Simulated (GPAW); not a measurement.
# H2 in line between two Pb chains: converging a transmission

Aim: the cheapest settings that leave the conductance of H2 in line between two Pb chains unchanged.

Method: GPAW LCAO, PAW setups; Landauer transmission from Green's functions with principal layers (ASE), zero bias, in GPAW 26.7.0.

## (1) Starting point

The cell holds 12 atoms: 10 Pb and 2 H. Its edges and angles: a = 9.000 Å, b = 9.000 Å, c = 30.347 Å, α = 90.0°, β = 90.0°, γ = 90.0°. Regions: left lead, 5 atoms (5 Pb); channel, 2 atoms (2 H); right lead, 5 atoms (5 Pb). Vacuum lies along a and b. The structure is stacked along c, and the current runs across the ab planes.

## (2) The reference run

All settings start at ordinary values; they are then varied in turn, with meshes following the cell where its length changes.

run.py reads:

```python
import json
import numpy as np
from ase import Atoms
from ase.transport.calculators import TransportCalculator
from gpaw import GPAW, FermiDirac
from gpaw.lcao.tools import get_lcao_hamiltonian
from scipy.linalg import eigh

# The junction with lead layers at both ends, along the third cell vector
device = Atoms(
    ['Pb', 'Pb', 'Pb', 'Pb', 'Pb', 'H', 'H', 'Pb', 'Pb', 'Pb', 'Pb', 'Pb'],
    positions=[
        [4.50000, 4.50000, 1.45000],
        [4.50000, 4.50000, 4.35000],
        [4.50000, 4.50000, 7.25000],
        [4.50000, 4.50000, 10.15000],
        [4.50000, 4.50000, 13.05000],
        [4.50000, 4.50000, 14.74830],
        [4.50000, 4.50000, 15.59830],
        [4.50000, 4.50000, 17.29660],
        [4.50000, 4.50000, 20.19660],
        [4.50000, 4.50000, 23.09660],
        [4.50000, 4.50000, 25.99660],
        [4.50000, 4.50000, 28.89660]],
    cell=[[9.0, 0.0, 0.0], [0.0, 9.0, 0.0], [0.0, 0.0, 30.3466]],
    pbc=True)

# One principal layer of the lead: the first 3 atoms of the device
lead = Atoms(
    ['Pb', 'Pb', 'Pb'],
    positions=[
        [4.50000, 4.50000, 1.45000],
        [4.50000, 4.50000, 4.35000],
        [4.50000, 4.50000, 7.25000]],
    cell=[[9.0, 0.0, 0.0], [0.0, 9.0, 0.0], [0.0, 0.0, 8.7]],
    pbc=True)

settings = dict(mode='lcao', basis='dzp', xc='LDA', h=0.2,
                occupations=FermiDirac(0.1), maxiter=250,
                mixer=dict(beta=0.1, nmaxold=8, weight=100.0),
                convergence=dict(density=0.0001))
energies = np.arange(-3, 3 + 1e-9, 0.075)
eta = 0.0001
n1, n2 = 1, 1
# k and -k transmit alike, so half of the mesh across the current serves
mesh = [(i, j) for i in range(n1) for j in range(n2) if (i, j) <= (-i % n1, -j % n2)]
weights = np.array([1 if (i, j) == (-i % n1, -j % n2) else 2 for i, j in mesh]) / (n1 * n2)

# [... helper functions left out ...]
fermi_lead = ground_state(lead, (1, 1, 13), 'lead.txt')
fermi_device = ground_state(device, (1, 1, 3), 'device.txt')
# [... loop over the mesh left out, but for ...]
        # Shift the lead onto the potential of the device's first layer
        shift = ((H[:, 0, 0] - H0[:, 0, 0]) / S0[0, 0]).real.mean()
# [...]
kT = 8.617333e-5 * 300
bias = [0.1, 0.2, 0.5, 1.0, 1.5, 2.0]
# [... integrals and printing left out ...]
```

Started as:

```
OMP_NUM_THREADS=1 OPENBLAS_NUM_THREADS=2 python run.py
```

Output:

```text
basis functions: device 240, principal layer 69
Fermi level: lead -2.8325 eV, device -2.8253 eV; lead shifted by 0.0024 eV
largest coupling past the next layer 2.83e-08 eV, largest misfit of the first layer 0.058 eV
  E-E_F (eV)   T (one spin)  [channel counts left out]
    -3.000    2.3858e-11
    -2.925    3.8815e-11
    -2.850    6.9924e-11
    -2.775    1.4309e-10
    -2.700    3.4756e-10
    -2.625    1.0953e-09
    -2.550    5.6462e-09
    -2.475    1.6301e-07
    -2.400    3.4832e-01
    -2.325    5.9489e-01
    -2.250    7.2730e-01
    -2.175    8.0760e-01
    -2.100    8.6002e-01
    -2.025    8.9597e-01
    -1.950    9.2150e-01
    -1.875    9.4011e-01
[...]
2.475    1.1687e+00
     2.550    1.1371e+00
     2.625    1.1039e+00
     2.700    1.0693e+00
     2.775    1.0337e+00
     2.850    9.9843e-01
     2.925    9.9871e-01
     3.000    9.9896e-01
conductance at 300 K: 2.067 G0 a cell; thermopower 0.2908 uV/K
current from the zero-bias T(E) at 0.1 V: 15.994 uA
current from the zero-bias T(E) at 0.2 V: 31.878 uA
current from the zero-bias T(E) at 0.5 V: 77.877 uA
current from the zero-bias T(E) at 1.0 V: 145.27 uA
current from the zero-bias T(E) at 1.5 V: 199.47 uA
current from the zero-bias T(E) at 2.0 V: 247.75 uA
```

The job ended after 32 s (2 threads of Intel Xeon 6975P-C (Granite Rapids), shared host; peak memory 1 GiB).

This step gave:

| Item | Value |
| --- | --- |
| conductance | 2.067 G₀ |
| largest coupling past the next principal layer | 2.83e-8 eV |
| largest misfit of the first principal layer | 0.05756 eV |
| shift that aligns the lead | 0.002407 eV |
| basis functions of the junction | 240 |
| basis functions of a principal layer | 69 |
| transmission at the Fermi level (one spin) | 2.078 |

One spin. The transmission, zone mean by energy, zero at the Fermi level:

```csv
energy (eV),"transmission, zone mean"
-3.00,2.4e-11
-2.77,1.4e-10
-2.55,5.6e-9
-2.40,0.348
-2.17,0.808
-1.95,0.922
-1.73,0.964
-1.57,0.979
-1.35,0.990
-1.12,0.996
-0.90,0.998
-0.75,0.999
-0.53,1.46
-0.30,1.84
-0.07,2.06
0.00,2.08
0.07,2.05
0.30,1.84
0.53,1.63
0.75,1.52
0.90,1.48
1.12,1.46
1.35,1.45
1.57,1.42
1.73,1.40
1.95,1.34
2.17,1.28
2.40,1.20
2.55,1.14
2.77,1.03
3.00,0.999
```

Not self-consistent under bias; the bias window is split evenly. Current through one cell, from the zero-bias transmission against bias:

```
bias (V)  current through one cell, from the zero-bias transmission (μA)
   0.100                                                            16.0
   0.200                                                            31.9
   0.500                                                            77.9
   1.000                                                             145
   1.500                                                             199
   2.000                                                             248
```

Couplings past the next layer reach 2.8e-8 eV, small enough to drop; the matrix elements of the cell's first layer differ from the bulk lead's by up to 0.058 eV. That layer keeps its own values in the calculation, and only beyond it is the lead taken as perfect. The Fermi levels of lead and junction count from different zeros of potential, one for each periodic cell; with both set to zero, the small remaining shift is what aligns them. Without spin-orbit coupling, which is large for these atoms, channel counts and T are those of the scalar-relativistic bands. By hand: G = 2.067 × 77.48 μS = 160 μS, a resistance of 6.24 kΩ; at 0.1 V a linear junction would pass 16.0 μA, and the integral over the bias window gives 16.0 μA.

## (3) Smearing: width = 0.01

Smearing helps the SCF of a metal converge, but it blurs occupations at band edges near the Fermi level.

run.py: that of step 2 with these lines changed.

```diff
@@ -38,3 +38,3 @@
 settings = dict(mode='lcao', basis='dzp', xc='LDA', h=0.2,
-                occupations=FermiDirac(0.1), maxiter=250,
+                occupations=FermiDirac(0.01), maxiter=250,
                 mixer=dict(beta=0.1, nmaxold=8, weight=100.0),
```

Output:

```text
basis functions: device 240, principal layer 69
Fermi level: lead -2.8784 eV, device -2.8631 eV; lead shifted by 0.0460 eV
largest coupling past the next layer 2.83e-08 eV, largest misfit of the first layer 0.083 eV
  E-E_F (eV)   T (one spin)  [channel counts left out]
    -3.000    2.0675e-11
    -2.925    3.2550e-11
    -2.850    5.6444e-11
    -2.775    1.1026e-10
    -2.700    2.5187e-10
    -2.625    7.2346e-10
    -2.550    3.1130e-09
    -2.475    4.0760e-08
    -2.400    1.9708e-01
    -2.325    4.6812e-01
    -2.250    6.3469e-01
    -2.175    7.4293e-01
    -2.100    8.1596e-01
    -2.025    8.6655e-01
    -1.950    9.0229e-01
    -1.875    9.2790e-01
[...]
2.475    1.1954e+00
     2.550    1.1577e+00
     2.625    1.1166e+00
     2.700    1.0760e+00
     2.775    1.0406e+00
     2.850    1.0135e+00
     2.925    9.9876e-01
     3.000    9.9899e-01
conductance at 300 K: 2.0378 G0 a cell; thermopower 0.07221 uV/K
current from the zero-bias T(E) at 0.1 V: 15.791 uA
current from the zero-bias T(E) at 0.2 V: 31.546 uA
current from the zero-bias T(E) at 0.5 V: 77.451 uA
current from the zero-bias T(E) at 1.0 V: 144.39 uA
current from the zero-bias T(E) at 1.5 V: 197.97 uA
current from the zero-bias T(E) at 2.0 V: 246.08 uA
```

Run time: 30 s. Hardware: 2 threads; peak memory 1 GiB.

Numbers from this step:

```
conductance                                 : 2.038 G₀
largest misfit of the first principal layer : 0.08283 eV
shift that aligns the lead                  : 0.04603 eV
transmission at the Fermi level (one spin)  : 2.032
```

One spin. Table of transmission, zone mean by energy, zero at the Fermi level:

```
energy (eV)  transmission, zone mean
      -3.00                  2.1e-11
      -2.77                  1.1e-10
      -2.55                   3.1e-9
      -2.40                    0.197
      -2.17                    0.743
      -1.95                    0.902
      -1.73                    0.960
      -1.57                    0.977
      -1.35                    0.990
      -1.12                    0.996
      -0.90                    0.998
      -0.75                    0.999
      -0.53                     1.32
      -0.30                     1.81
      -0.07                     2.06
       0.00                     2.03
       0.07                     2.04
       0.30                     1.90
       0.53                     1.66
       0.75                     1.51
       0.90                     1.47
       1.12                     1.46
       1.35                     1.46
       1.57                     1.43
       1.73                     1.40
       1.95                     1.34
       2.17                     1.29
       2.40                     1.23
       2.55                     1.16
       2.77                     1.04
       3.00                    0.999
```

Not self-consistent under bias; the bias window is split evenly. Current through one cell, from the zero-bias transmission against bias:

```csv
bias (V),"current through one cell, from the zero-bias transmission (μA)"
0.100,15.8
0.200,31.5
0.500,77.5
1.000,144
1.500,198
2.000,246
```

The conductance, 2.04 G₀, lies 1.4 % below that of the base run.

## (4) Smearing: width = 0.03

run.py: that of step 3 with these lines changed.

```diff
@@ -38,3 +38,3 @@
 settings = dict(mode='lcao', basis='dzp', xc='LDA', h=0.2,
-                occupations=FermiDirac(0.01), maxiter=250,
+                occupations=FermiDirac(0.03), maxiter=250,
                 mixer=dict(beta=0.1, nmaxold=8, weight=100.0),
```

Output:

```text
basis functions: device 240, principal layer 69
Fermi level: lead -2.8547 eV, device -2.8535 eV; lead shifted by 0.0354 eV
largest coupling past the next layer 2.83e-08 eV, largest misfit of the first layer 0.076 eV
  E-E_F (eV)   T (one spin)  channels
    -3.000    2.1086e-11    0.0000
    -2.925    3.3388e-11    0.0000
    -2.850    5.8272e-11    0.0000
    -2.775    1.1468e-10    0.0000
    -2.700    2.6436e-10    0.0000
    -2.625    7.6848e-10    0.0000
    -2.550    3.3690e-09    0.0000
    -2.475    4.6214e-08    0.0000
    -2.400    2.2512e-01    1.0000
    -2.325    5.0508e-01    1.0000
    -2.250    6.6552e-01    1.0000
    -2.175    7.6573e-01    1.0000
    -2.100    8.3185e-01    1.0000
    -2.025    8.7715e-01    1.0000
    -1.950    9.0904e-01    1.0000
    -1.875    9.3195e-01    1.0000
[...]
2.475    1.1868e+00    3.0000
     2.550    1.1517e+00    3.0000
     2.625    1.1141e+00    3.0000
     2.700    1.0762e+00    3.0000
     2.775    1.0409e+00    3.0000
     2.850    1.0109e+00    3.0000
     2.925    9.9862e-01    1.0000
     3.000    9.9888e-01    1.0000
conductance at 300 K: 2.1172 G0 a cell; thermopower 2.918 uV/K
current from the zero-bias T(E) at 0.1 V: 16.431 uA
current from the zero-bias T(E) at 0.2 V: 32.844 uA
current from the zero-bias T(E) at 0.5 V: 79.431 uA
current from the zero-bias T(E) at 1.0 V: 146.37 uA
current from the zero-bias T(E) at 1.5 V: 199.64 uA
current from the zero-bias T(E) at 2.0 V: 247.66 uA
```

Run time: 31 s. Hardware: 2 threads; peak memory 1 GiB.

Numbers from this step:

| Property | Result |
| --- | --- |
| conductance | 2.117 G₀ |
| thermopower | 2.918 μV/K |
| largest misfit of the first principal layer | 0.07630 eV |
| shift that aligns the lead | 0.03542 eV |
| transmission at the Fermi level (one spin) | 2.082 |
| open channels of the lead at the Fermi level (one spin) | 3 |

One spin. The transmission, zone mean by energy, zero at the Fermi level:

energy (eV), transmission, zone mean and a bar:
```
  -3.0000       0.00 
  -2.7750       0.00 
  -2.4750       0.00 
  -2.2500       0.67 #########
  -2.0250       0.88 ############
  -1.7250       0.96 #############
  -1.5000       0.98 #############
  -1.2750       0.99 #############
  -0.9750       1.00 #############
  -0.7500       1.00 #############
  -0.5250       1.36 ##################
  -0.2250       1.91 #########################
  -0.0750       2.27 ##############################
   0.0000       2.08 ###########################
   0.2250       1.97 ##########################
   0.5250       1.65 ######################
   0.7500       1.51 ####################
   0.9750       1.46 ###################
   1.2750       1.46 ###################
   1.5000       1.40 ###################
   1.7250       1.40 ##################
   2.0250       1.33 ##################
   2.2500       1.27 #################
   2.4750       1.19 ################
   2.7750       1.04 ##############
   3.0000       1.00 #############
```

Crossings of the lead's bands, unfolded to its shortest repeat. Open channels, zone mean against energy, zero at the Fermi level:

energy (eV), open channels, zone mean and a bar:
```
    -3.00       0.00 
    -2.77       0.00 
    -2.55       0.00 
    -2.40       1.00 ##########
    -2.17       1.00 ##########
    -1.95       1.00 ##########
    -1.73       1.00 ##########
    -1.57       1.00 ##########
    -1.35       1.00 ##########
    -1.12       1.00 ##########
    -0.90       1.00 ##########
    -0.75       1.00 ##########
    -0.53       3.00 ##############################
    -0.30       3.00 ##############################
    -0.07       3.00 ##############################
     0.00       3.00 ##############################
     0.07       3.00 ##############################
     0.30       3.00 ##############################
     0.53       3.00 ##############################
     0.75       3.00 ##############################
     0.90       3.00 ##############################
     1.12       3.00 ##############################
     1.35       3.00 ##############################
     1.57       3.00 ##############################
     1.73       3.00 ##############################
     1.95       3.00 ##############################
     2.17       3.00 ##############################
     2.40       3.00 ##############################
     2.55       3.00 ##############################
     2.77       3.00 ##############################
     3.00       1.00 ##########
```

Not self-consistent under bias; the bias window is split evenly. Current through one cell, from the zero-bias transmission against bias:

```csv
bias (V),"current through one cell, from the zero-bias transmission (μA)"
0.100,16.4
0.200,32.8
0.500,79.4
1.000,146
1.500,200
2.000,248
```

The conductance, 2.12 G₀, lies 2.4 % above that of the base run.

## (5) Smearing: width = 0.2

run.py: that of step 4 with these lines changed.

```diff
@@ -38,3 +38,3 @@
 settings = dict(mode='lcao', basis='dzp', xc='LDA', h=0.2,
-                occupations=FermiDirac(0.03), maxiter=250,
+                occupations=FermiDirac(0.2), maxiter=250,
                 mixer=dict(beta=0.1, nmaxold=8, weight=100.0),
```

Output:

```text
basis functions: device 240, principal layer 69
Fermi level: lead -2.7952 eV, device -2.7862 eV; lead shifted by -0.0038 eV
largest coupling past the next layer 2.83e-08 eV, largest misfit of the first layer 0.025 eV
  E-E_F (eV)   T (one spin)  channels
    -3.000    2.9030e-11    0.0000
    -2.925    4.9104e-11    0.0000
    -2.850    9.2688e-11    0.0000
[...]
2.925    9.9905e-01    1.0000
     3.000    9.9922e-01    1.0000
conductance at 300 K: 1.9284 G0 a cell; thermopower -0.09981 uV/K
current from the zero-bias T(E) at 0.1 V: 14.913 uA
current from the zero-bias T(E) at 0.2 V: 29.632 uA
current from the zero-bias T(E) at 0.5 V: 72.408 uA
current from the zero-bias T(E) at 1.0 V: 139.84 uA
current from the zero-bias T(E) at 1.5 V: 196.66 uA
current from the zero-bias T(E) at 2.0 V: 246.04 uA
```

Elapsed: 29 s, on 2 threads; peak memory 1 GiB.

One spin. Transmission, zone mean against energy, zero at the Fermi level:

```
energy (eV)  transmission, zone mean
    -3.0000                  2.9e-11
    -2.7750                  2.0e-10
    -2.4750                   0.0576
    -2.2500                    0.776
    -2.0250                    0.911
    -1.7250                    0.968
    -1.5000                    0.985
    -1.2750                    0.993
    -0.9750                    0.998
    -0.7500                    0.999
    -0.5250                     1.55
    -0.2250                     1.88
    -0.0750                     1.94
     0.0000                     1.94
     0.2250                     1.84
     0.5250                     1.66
     0.7500                     1.58
     0.9750                     1.52
     1.2750                     1.47
     1.5000                     1.44
     1.7250                     1.39
     2.0250                     1.31
     2.2500                     1.23
     2.4750                     1.15
     2.7750                     1.02
     3.0000                    0.999
```

The conductance, 1.93 G₀, lies 6.7 % below that of the base run.

## (6) Varying the smearing: width = 0.4

run.py: that of step 5 with these lines changed.

```diff
@@ -38,3 +38,3 @@
 settings = dict(mode='lcao', basis='dzp', xc='LDA', h=0.2,
-                occupations=FermiDirac(0.2), maxiter=250,
+                occupations=FermiDirac(0.4), maxiter=250,
                 mixer=dict(beta=0.1, nmaxold=8, weight=100.0),
```

Output:

```text
basis functions: device 240, principal layer 69
Fermi level: lead -2.7335 eV, device -2.7291 eV; lead shifted by -0.0005 eV
largest coupling past the next layer 2.83e-08 eV, largest misfit of the first layer 0.006 eV
  E-E_F (eV)   T (one spin)  [channel counts left out]
    -3.000    4.2283e-11
    -2.925    7.7005e-11
    -2.850    1.5964e-10
[...]
2.925    9.9920e-01
     3.000    9.9932e-01
conductance at 300 K: 1.775 G0 a cell; thermopower -0.0884 uV/K
current from the zero-bias T(E) at 0.1 V: 13.75 uA
current from the zero-bias T(E) at 0.2 V: 27.479 uA
current from the zero-bias T(E) at 0.5 V: 68.318 uA
current from the zero-bias T(E) at 1.0 V: 134 uA
current from the zero-bias T(E) at 1.5 V: 193.21 uA
current from the zero-bias T(E) at 2.0 V: 244.31 uA
```

It took 30 s on 2 threads; peak memory 1 GiB.

The conductance, 1.78 G₀, lies 14 % below that of the base run.

## (7) Convergence in the smearing

The runs and the base run on one axis.

This step: convergence of the conductance (GPAW 26.7.0).

Table of conductance by smearing:

```
smearing (eV)  conductance (G₀)
        0.010              2.04
        0.030              2.12
        0.100              2.07
        0.200              1.93
        0.400              1.78
```

(Continued in part 2 of 4.)

[Logs are printed without paths, hosts, clocks, repeated set-up lines and the standing remarks that a program may print on its own settings, such as how far it seeks lower states.]

[Hosts, paths, dates, database ids (printed as entryN), source tags and the programs' standing remarks are cut or masked in the printed files.]
